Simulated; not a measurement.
# Phonons of NbGaB in the AlB2 type, part 2 of 3

Question: is the lattice of NbGaB in the AlB2 type stable, and if so, what are its coupling constant and resistivity?

DFT PBE, scalar-relativistic, plane waves, PAW; PAW set soft_1.

So far. Step 3 (Relaxing cell and atoms): The largest force is now zero by symmetry and the largest stress component 0.043 GPa. Step 4 (Tight relaxation): The largest force is now zero by symmetry and the largest stress component 0.0050 GPa, small enough for phonons. The relaxed cell has a = 3.598, c = 3.432 Å (conventional setting).

The structure was built from a prototype and need not be the compound's stable phase.

## 5. Phonons: q 2×2×2, k 6×6×4

Couplings are defined for a stable lattice alone, so phonons come first.

Input file input.yaml:

```yaml
crystal:
  lattice:
    - [3.5982392614, 0.0, 0.0]
    - [-1.7991196307, 3.1161666093, 0.0]
    - [0.0, 0.0, 3.4318049026]
  atoms:
    - { symbol: Nb, position: [0.0, 0.0, 0.0] }
    - { symbol: B, position: [0.3333333333, 0.6666666667, 0.5] }
    - { symbol: Ga, position: [0.6666666667, 0.3333333333, 0.5] }
kpoints:
  mp_grid: { grid: [6, 6, 4] }
hamiltonian:
  xc: pbe
  pseudopotentials: { kind: paw, paw: { folder: soft_1 } }
scf:
  occupations: { method: methfessel_paxton, width: 0.2 }
output:
  eigenvalues: true
phonons:
  method: dfpt
  qmesh: [2, 2, 2]
  temperatures: { t_max: 1000, t_step: 50 }
  qpath:
    path:
      - [[0.0, 0.0, 0.0], [0.5, 0.0, 0.0], [0.33333333, 0.33333333, 0.0], [0.0, 0.0, 0.0], [0.0, 0.0, 0.5], [0.5, 0.0, 0.5], [0.33333333, 0.33333333, 0.5], [0.0, 0.0, 0.5]]
      - [[0.5, 0.0, 0.5], [0.5, 0.0, 0.0]]
      - [[0.33333333, 0.33333333, 0.5], [0.33333333, 0.33333333, 0.0]]
    npoints: 10
```

Started as:

```bash
$ dft run input.yaml --threads 4 --pin off --max-ram 12288MiB --backend cpu --events-out ev --progress --plain --runs-dir out
```

Numbers of over 12 decimals in the logs are rounded to 6 here.

The log of the run:

```text
[...]
Crystal: 3 atoms, lattice volume = 38.480 Å³
Basis set: ecut = 420 eV, 743 PW (Γ), exchange–correlation on 50×50×48 points (8 copies of the dense FFT grid, shifted against one another)
Bands: 19, of which v1, the nominal top of the filled ones, is band 15 counted from 1 (14 counted from 0)
Symmetry: 12 space group operations
k-points: 21 of 144 (time reversal used)
[...]
SCF iter   1: F=—  HF=-8492.723131 eV  |F-HF|=—  |Δ(HF+E_count)|=         —  Δρ=9.45e-2  dr2=6.64e0  ethr=3.10e-3  ⟨swp⟩=5.0  Hψ=1730  notcnv=0
[...]
SCF iter  11: F=-8491.176910 eV  HF=-8491.176910 eV  |F-HF|=1.82e-12  |Δ(HF+E_count)|=  9.09e-12  S|Δr|=    0.00e0  Δρ=5.24e-8  dr2=4.86e-13  ethr=1.00e-12  ⟨swp⟩=5.5  Hψ=1686  notcnv=0
SCF 1 converged in 11 iterations: F = -8491.176910 eV  dr2 = 4.86e-13
[...]
phonons: the bands overlap, so this run is a metal and interpolates without the dipole-dipole term. If the crystal is really an insulator or semiconductor, its LO-TO splitting is missing
NSCF: frozen V_eff on 21 k-points
[...]
DFPT response loops at q = (0, 0, 0) (fractional): preconditioner auto → Kerker (q_TF=auto, 2.603 Å⁻¹) (partly filled bands, converged f_vac=0.000); β = 1.00, the filter's whole step (`scf.mixing.beta` (0.50) is not read by the response loops under this deck's `scf.mixing.preconditioner`; to damp them name `kerker` or `kerker_dos`, under which they read `scf.mixing.beta`, and type it under 1.00, their step now; both keys bind the ground state too); Broyden in place of MSR1
[...]
SCF converged after 11 iterations
Stability not checked: this state was not tested for a lower state beside it, because cold or Methfessel-Paxton smearing, or corrected tetrahedra, fill the levels in a way that the test cannot read (fill_not_monotonic; see scf.lower_state_search)
Free energy (F): -8491.176910 eV
[...]
Internal energy: -8491.181143 eV  (E = F + TS)
E sigma→0 (E₀):  -8491.177968 eV
Entropy (-TS):   0.004233 eV (1.411 meV/atom)
Fermi energy:    16.502481 eV
[...]
--- Band table (eV; the first three rows and the last of 21) ---
  k-point 0: bands = [... 11 lower, 12.7602, 13.3123, 14.9447, 16.8280, 16.8280, 18.0394, 18.7928, 18.7928]
  k-point 1: bands = [... 11 lower, 13.4507, 13.4507, 15.2743, 15.2743, 16.0457, 18.0886, 18.0886, 18.6379]
  k-point 2: bands = [... 11 lower, 14.3133, 14.3133, 15.3628, 15.3628, 15.6592, 15.6592, 17.7096, 20.1223]
  k-point 20: bands = [... 11 lower, 11.4872, 12.5426, 12.7325, 17.7493, 18.5889, 19.2449, 19.6835, 19.8426]
--- Phonons (Γ-DFPT): 6 representative perturbations + reference (Σ response iterations 18) ---
  ASR residual: 5.106e-5 → 0.000e0 eV/Å²; symmetrization residual: 1.108e-6 eV/Å²
  ASR residual per site (eV/Å²): 4.46e-5 1.75e-6 5.11e-5
  Γ frequencies (cm⁻¹): -53.97 0.00 0.00 0.00 203.11 203.11 244.89 590.73 590.73
--- Phonons (arbitrary-q DFPT): 4 irreducible q on the 2×2×2 mesh ---
  q = [0.0000, 0.0000, 0.0000] (star 1, of the zone-centre solve; hermiticity 1.23e-7, symmetrization 5.05e-12): -53.97 0.00 0.00 0.00 203.11 203.11 244.89 590.73 590.73
  q = [0.0000, 0.0000, -0.5000] (star 1, 6 solved perturbations in 180 linear systems a pass and spin channel, the states on 39 of 144 k-point pairs; hermiticity 1.08e-7, symmetrization 5.84e-8): 42.90 42.90 138.45 176.00 176.00 213.78 266.19 585.82 585.82
  q = [0.0000, -0.5000, 0.0000] (star 3, 9 solved perturbations on 39 of 144 k-point pairs; hermiticity 9.17e-8, symmetrization 4.29e-14): -104.64 53.42 86.64 129.97 202.33 231.98 273.12 585.48 611.14
[...]
sum rule: each row above includes the acoustic sum rule's correction from the zone centre's row sums; it moved no ω² by more than (0.45 cm⁻¹)²
  mesh force constants: q→R imaginary residual 1.79e-17; ASR residual 5.106e-5 → 0.000e0 eV/Å²; symmetrization residual 2.487e-14 eV/Å²
  interpolated dispersion: 93 rows × 9 modes
  density of states and harmonic sums: on the 20×20×18 q-mesh, interpolated from the force constants of a 2×2×2 supercell (no non-analytic term)
  largest difference from the sums on the solved wave vectors: F 7.05e-2 eV, S 9.83e-5 and C_V 2.79e-5 eV/K
  zero-point energy: 0.135726 eV/cell   skipped modes (ω ≤ 0): 563, of them read as no rigid motion or as one in doubt: 560 (1.302e0 modes/cell left out, lowest -108.00 cm⁻¹)   left out of the sums: 1.45e-1 of the cell's modes: C_V's classical limit lies that fraction below 3 k_B per atom; for a crystal, a wire or a layer, F and S can be off by more, and a phonons.interpolated_qmesh denser along its periods is the remedy for the sampling
```

It took 21 s on 4 threads of Intel Xeon Platinum 8488C (Sapphire Rapids), shared host; peak memory 0.57 GiB.

Numbers from this step:

- share of imaginary modes in the plain interpolation between solved wavevectors: 0.1448
- highest frequency, solved or plainly interpolated: 617.6 cm⁻¹

Solved on the 2×2×2 mesh alone; all other wavevectors are interpolated. The phonon branches at the labelled points (cm⁻¹):

| point | branch 1 | branch 2 | branch 3 | branch 4 | branch 5 | branch 6 | branch 7 | branch 8 | branch 9 |
| --- | --- | --- | --- | --- | --- | --- | --- | --- | --- |
| Γ | -54 | 0 | 0 | 0 | 203 | 203 | 245 | 591 | 591 |
| halfway | -86 | 39 | 86 | 89 | 218 | 228 | 239 | 588 | 598 |
| M | -105 | 53 | 87 | 130 | 202 | 232 | 273 | 586 | 611 |
| halfway | -98 | 59 | 113 | 136 | 194 | 205 | 289 | 583 | 614 |
| K | -91 | 71 | 135 | 146 | 180 | 180 | 299 | 581 | 618 |
| halfway | -89 | 22 | 96 | 111 | 205 | 222 | 257 | 587 | 602 |
| Γ | -54 | 0 | 0 | 0 | 203 | 203 | 245 | 591 | 591 |
| halfway | 43 | 43 | 92 | 159 | 188 | 188 | 250 | 588 | 588 |
| A | 43 | 43 | 138 | 176 | 176 | 214 | 266 | 586 | 586 |
| halfway | -76 | -36 | 165 | 174 | 203 | 248 | 256 | 587 | 587 |
| L | -81 | -67 | 145 | 172 | 214 | 249 | 300 | 586 | 589 |
| halfway | -100 | -34 | 94 | 221 | 224 | 244 | 292 | 575 | 598 |
| H | -108 | 18 | 64 | 231 | 236 | 265 | 273 | 569 | 601 |
| halfway | -86 | -32 | 135 | 205 | 213 | 243 | 259 | 582 | 592 |
| A | 43 | 43 | 138 | 176 | 176 | 214 | 266 | 586 | 586 |
| jump to L | -81 | -67 | 145 | 172 | 214 | 249 | 300 | 586 | 589 |
| halfway | -80 | 8 | 140 | 168 | 202 | 215 | 288 | 587 | 598 |
| M | -105 | 53 | 87 | 130 | 202 | 232 | 273 | 586 | 611 |
| jump to H | -108 | 18 | 64 | 231 | 236 | 265 | 273 | 569 | 601 |
| halfway | -23 | -16 | 92 | 160 | 218 | 236 | 286 | 575 | 609 |
| K | -91 | 71 | 135 | 146 | 180 | 180 | 299 | 581 | 618 |

The phonon branches as a text plot (rows in cm⁻¹):

```
    602 |**********************       *************  ************
    572 |    ***********       *********************** **********
    542 |
    512 |
    481 |
    451 |
    421 |
    391 |
    361 |
    330 |
    300 |        *****                 ****          ***      ***
    270 |    ****     **        **** **    ****** ***   ******
    240 |********       ********    ***************  **  *****
    209 |*********    ********  **** ******    *** ******** ****
    179 |         ****        ************       *******     * **
    149 |         ****        *  ***  ***       **********      *
    119 |    ****** ****       **        **    *        * *   ***
     88 |  ******      ***   **            *  *          ** *****
     58 | ** **********  **  *****          **           ***  *
     28 |****          **** **    **        *     ***   *  *
     -2 |*                 **              * *         *    **
    -33 |                   *      ***    *   ****            *
    -63 |***             ***        ******       **  **      * *
    -93 |   *************             ***********    ********   *
         Γ     M   K       Γ     A      L   H      A|L   M|H    K
```

Lowest modes at the softest wavevector of the mesh. The modes at q = (0.500, 0.500, 0.000) (shares of kinetic energy by element, %) (negative means imaginary):

| mode | frequency (cm⁻¹) | Nb % | B % | Ga % |
| --- | --- | --- | --- | --- |
| 1 | -104.6 | 0 | 92 | 8 |
| 2 | 53.4 | 54 | 5 | 40 |
| 3 | 86.6 | 96 | 0 | 4 |
| 4 | 130.0 | 79 | 3 | 19 |
| 5 | 202.3 | 21 | 5 | 73 |
| 6 | 232.0 | 45 | 8 | 47 |

Displacements in mode 1 (-104.6 cm⁻¹), the largest set to 1, in the home cell:
```
Nb1  0.00  0.00 -0.01
B2   0.00  0.00 -1.00
Ga3  0.00  0.00 -0.11
```

Displacements in mode 4 (130.0 cm⁻¹), the largest set to 1, in the home cell:
```
Nb1  0.00  0.00  1.00
B2   0.00  0.00 -0.53
Ga3  0.00  0.00  0.57
```

Among the solved wavevectors the lowest mode, translations apart, is -105 cm⁻¹, imaginary.

## 6. Phonons by linear response: q 3×3×2, k 9×9×6

An imaginary mode on so few k-points may come from the sampling, so the phonons are repeated with another q and k mesh.

input.yaml: that of step 5 with these lines changed.

```diff
@@ -10,3 +10,3 @@
 kpoints:
-  mp_grid: { grid: [6, 6, 4] }
+  mp_grid: { grid: [9, 9, 6] }
 hamiltonian:
@@ -20,3 +20,3 @@
   method: dfpt
-  qmesh: [2, 2, 2]
+  qmesh: [3, 3, 2]
   temperatures: { t_max: 1000, t_step: 50 }
```

The log of the run:

```text
[...]
Crystal: 3 atoms, lattice volume = 38.480 Å³
Basis set: ecut = 420 eV, 743 PW (Γ), exchange–correlation on 50×50×48 points (8 copies of the dense FFT grid, shifted against one another)
Bands: 19, of which v1, the nominal top of the filled ones, is band 15 counted from 1 (14 counted from 0)
Symmetry: 12 space group operations
k-points: 48 of 486 (time reversal used)
[...]
SCF iter   1: F=—  HF=-8492.718150 eV  |F-HF|=—  |Δ(HF+E_count)|=         —  Δρ=9.24e-2  dr2=6.30e0  ethr=3.10e-3  ⟨swp⟩=5.0  Hψ=3964  notcnv=0
[...]
SCF iter  10: F=-8491.215592 eV  HF=-8491.215592 eV  |F-HF|=3.64e-12  |Δ(HF+E_count)|=  7.64e-11  S|Δr|=    0.00e0  Δρ=2.07e-7  dr2=5.01e-12  ethr=1.00e-12  ⟨swp⟩=4.6  Hψ=4424  notcnv=0
SCF 1 converged in 10 iterations: F = -8491.215592 eV  dr2 = 5.01e-12
[...]
SCF converged after 10 iterations
[...]
Free energy (F): -8491.215592 eV
[...]
Internal energy: -8491.214737 eV  (E = F + TS)
E sigma→0 (E₀):  -8491.215378 eV
Entropy (-TS):   -0.000855 eV (-0.285 meV/atom)
Fermi energy:    16.302201 eV
[...]
--- Band table (eV; the first three rows and the last of 48) ---
  k-point 0: bands = [... 11 lower, 12.7559, 13.3028, 14.9435, 16.8123, 16.8123, 18.0405, 18.7863, 18.7863]
  k-point 1: bands = [... 11 lower, 13.0676, 13.0676, 15.4408, 15.8528, 15.8528, 18.3272, 18.7207, 18.7207]
  k-point 2: bands = [... 11 lower, 13.9417, 13.9417, 14.8321, 14.8321, 16.7546, 17.2381, 17.2381, 19.0564]
  k-point 47: bands = [... 11 lower, 11.4820, 12.5425, 12.7334, 17.7334, 18.5753, 19.2358, 19.6689, 19.8342]
[...]
ASR residual: 1.513e-4 → 0.000e0 eV/Å²; symmetrization residual: 1.262e-6 eV/Å²
  ASR residual per site (eV/Å²): 1.39e-4 1.29e-5 1.51e-4
  Γ frequencies (cm⁻¹): -82.04 0.00 0.00 0.00 209.00 209.00 241.44 578.41 578.41
--- Phonons (arbitrary-q DFPT): 6 irreducible q on the 3×3×2 mesh ---
[...]
interpolated dispersion: 93 rows × 9 modes
[...]
```

Elapsed: 87 s, on 4 threads; peak memory 0.76 GiB; 5.4 min of CPU time.

Numbers from this step:

```
share of imaginary modes in the plain interpolation between solved wavevectors : 0.0885
highest frequency, solved or plainly interpolated                              : 633.0 cm⁻¹
```

Solved on the 3×3×2 mesh alone; all other wavevectors are interpolated. The phonon branches at the labelled points (cm⁻¹):

| point | branch 1 | branch 2 | branch 3 | branch 4 | branch 5 | branch 6 | branch 7 | branch 8 | branch 9 |
| --- | --- | --- | --- | --- | --- | --- | --- | --- | --- |
| Γ | -82 | 0 | 0 | 0 | 209 | 209 | 241 | 578 | 578 |
| halfway | -92 | 38 | 94 | 122 | 224 | 226 | 249 | 586 | 597 |
| M | -94 | 50 | 146 | 149 | 203 | 235 | 273 | 592 | 621 |
| halfway | -83 | 74 | 144 | 156 | 196 | 207 | 288 | 588 | 627 |
| K | -71 | 94 | 142 | 177 | 179 | 182 | 297 | 585 | 633 |
| halfway | -90 | 57 | 107 | 126 | 219 | 220 | 263 | 586 | 604 |
| Γ | -82 | 0 | 0 | 0 | 209 | 209 | 241 | 578 | 578 |
| halfway | 80 | 80 | 87 | 163 | 198 | 198 | 248 | 581 | 581 |
| A | 122 | 122 | 143 | 180 | 180 | 201 | 281 | 584 | 584 |
| halfway | -28 | 117 | 157 | 176 | 193 | 248 | 251 | 593 | 593 |
| L | -35 | 128 | 141 | 174 | 184 | 262 | 300 | 595 | 600 |
| halfway | 40 | 103 | 108 | 222 | 224 | 261 | 292 | 578 | 614 |
| H | 63 | 85 | 102 | 251 | 256 | 265 | 274 | 570 | 620 |
| halfway | -32 | 108 | 132 | 205 | 211 | 241 | 254 | 586 | 602 |
| A | 122 | 122 | 143 | 180 | 180 | 201 | 281 | 584 | 584 |
| jump to L | -35 | 128 | 141 | 174 | 184 | 262 | 300 | 595 | 600 |
| halfway | -45 | 83 | 140 | 176 | 213 | 222 | 288 | 596 | 608 |
| M | -94 | 50 | 146 | 149 | 203 | 235 | 273 | 592 | 621 |
| jump to H | 63 | 85 | 102 | 251 | 256 | 265 | 274 | 570 | 620 |
| halfway | 56 | 93 | 115 | 188 | 226 | 240 | 288 | 578 | 626 |
| K | -71 | 94 | 142 | 177 | 179 | 182 | 297 | 585 | 633 |

The phonon branches as a text plot (rows in cm⁻¹):

```
    618 |    ***********                 *******       **********
    588 |***********************************  ************* *****
    557 |                                   **             *
    527 |
    497 |
    466 |
    436 |
    406 |
    375 |
    345 |
    315 |
    285 |      ********         ****  *********    **************
    254 |*  ***        **  *****    ***************  **    ***
    224 |*********     *****       **     **   ** *    **** ***
    194 |     *********     **************      *******  **    **
    163 |      * *****        *   *******         ** * ****   ***
    133 |   ************        ****  ****     *** ********   ***
    103 |  **      **  ***   * ** ****    **********  *    ******
     73 | **     **  ******   *             **         **  ***
     42 |********       *** **      *     **  *   *      **   *
     12 |**               ****                   *
    -18 |                            *   *     **
    -49 |                             ***            ****      *
    -79 |********************                            **     *
         Γ     M   K       Γ     A      L   H      A|L   M|H    K
```

Lowest modes at the softest wavevector of the mesh. Modes at q = (-0.333, 0.000, 0.000), with each element's share of the kinetic energy (negative means imaginary):

| mode | frequency (cm⁻¹) | Nb % | B % | Ga % |
| --- | --- | --- | --- | --- |
| 1 | -93.8 | 3 | 89 | 8 |
| 2 | 45.4 | 57 | 5 | 38 |
| 3 | 120.1 | 61 | 9 | 30 |
| 4 | 139.8 | 89 | 1 | 10 |
| 5 | 214.7 | 36 | 2 | 62 |
| 6 | 231.0 | 43 | 7 | 50 |

Displacements in mode 1 (-93.8 cm⁻¹), the largest set to 1, in the home cell (x, y, z of the real part, then of the imaginary part):
```
Nb1  0.00  0.00 -0.03  0.00  0.00 -0.06
B2   0.00  0.00  1.00  0.00  0.00  0.00
Ga3  0.00  0.00 -0.12  0.00  0.00  0.02
```

Displacements in mode 6 (231.0 cm⁻¹), the largest set to 1, in the home cell (x, y, z of the real part, then of the imaginary part):
```
Nb1 -0.31  0.53  0.00  0.35 -0.60  0.00
B2  -0.56  0.96  0.00 -0.10  0.17  0.00
Ga3 -0.57  0.99  0.00 -0.09  0.16  0.00
```

The modes has structure finer than the step of the table below, so its rows give means over 20 cm⁻¹, whole bins alone (the curve runs from -104 to 662 cm⁻¹). Peaks (cm⁻¹: height): B -80.0: 0.00876, 589.4: 0.0621; Ga -46.3: 0.0032, 136.7: 0.00678, 223.4: 0.0241, 281.2: 0.0204, 589.4: 0.00608; Nb -46.3: 0.0065, 98.2: 0.0182, 141.5: 0.0186, 223.4: 0.0148.

Phonopy on the run's constants, 19x19x17 mesh, Gaussian sigma 5.5 cm⁻¹. The modes by wavenumber; means over each step; values in 1/cm⁻¹/cell:

| wavenumber (cm⁻¹) | B | Ga | Nb |
| --- | --- | --- | --- |
| -80 | 0.00802 | 0.00108 | 0.00114 |
| -60 | 0.00508 | 0.00214 | 0.00377 |
| -40 | 0.00293 | 0.00271 | 0.00573 |
| -20 | 9.5e-4 | 0.00104 | 0.00224 |
| 0 | 1.8e-4 | 3.0e-4 | 5.9e-4 |
| 20 | 4.9e-4 | 8.7e-4 | 0.00165 |
| 40 | 8.4e-4 | 0.00228 | 0.00391 |
| 60 | 9.7e-4 | 0.00382 | 0.00663 |
| 80 | 0.00153 | 0.00522 | 0.0112 |
| 100 | 0.00236 | 0.00562 | 0.0174 |
| 120 | 0.00272 | 0.00480 | 0.0144 |
| 140 | 0.00360 | 0.00599 | 0.0171 |
| 160 | 0.00269 | 0.00364 | 0.0144 |
| 180 | 0.00543 | 0.00865 | 0.00679 |
| 200 | 0.00561 | 0.0193 | 0.00898 |
| 220 | 0.00515 | 0.0233 | 0.0139 |
| 240 | 0.00410 | 0.0159 | 0.0101 |
| 260 | 0.00295 | 0.0118 | 0.00502 |
| 280 | 8.1e-4 | 0.0176 | 0.00370 |
| 300 | 9.4e-5 | 0.00526 | 0.00118 |
| 320 | 0 | 1.6e-5 | 4.2e-6 |
| 340 | 0 | 0 | 0 |
| 360 | 0 | 0 | 0 |
| 380 | 0 | 0 | 0 |
| 400 | 0 | 0 | 0 |
| 420 | 0 | 0 | 0 |
| 440 | 0 | 0 | 0 |
| 460 | 0 | 0 | 0 |
| 480 | 0 | 0 | 0 |
| 500 | 0 | 0 | 0 |
| 520 | 0 | 0 | 0 |
| 540 | 0 | 0 | 0 |
| 560 | 9.4e-4 | 3.3e-5 | 0 |
| 580 | 0.0360 | 0.00323 | 1.9e-5 |
| 600 | 0.0348 | 0.00336 | 1.4e-5 |
| 620 | 0.0179 | 0.00166 | 5.3e-6 |
| 640 | 0.00179 | 2.0e-4 | 0 |

No LO-TO term; unit eigenvectors of the mass-weighted matrix. The modes at Γ (shares of kinetic energy by element, %) (negative means imaginary):

| mode | frequency (cm⁻¹) | symmetry | Nb % | B % | Ga % |
| --- | --- | --- | --- | --- | --- |
| 1 | -82.0 | A2'' | 1 | 92 | 6 |
| 2 | 0.0 | unnamed | 54 | 6 | 40 |
| 3 | 0.0 | unnamed | 54 | 6 | 40 |
| 4 | 0.0 | unnamed | 54 | 6 | 40 |
| 5 | 209.0 | E' | 46 | 9 | 45 |
| 6 | 209.0 | E' | 46 | 9 | 45 |
| 7 | 241.4 | A2'' | 45 | 1 | 53 |
| 8 | 578.4 | E' | 0 | 85 | 15 |
| 9 | 578.4 | E' | 0 | 85 | 15 |

Displacements in mode 1 (-82.0 cm⁻¹), the largest set to 1:
```
Nb1  0.00  0.00 -0.04
B2   0.00  0.00  1.00
Ga3  0.00  0.00 -0.10
```

Displacements in mode 8 (578.4 cm⁻¹), the largest set to 1:
```
Nb1  0.00  0.01  0.00
B2   0.00  1.00  0.00
Ga3  0.00 -0.16  0.00
```

Among the solved wavevectors the lowest mode, translations apart, is -93.8 cm⁻¹, imaginary.

[end of part 2 of 3]

[Logs are printed without paths, hosts, clocks, repeated set-up lines and the standing remarks that a program may print on its own settings, such as how far it seeks lower states.]

[Hosts, paths, dates, database ids (printed as entryN), source tags and the programs' standing remarks are cut or masked in the printed files.]
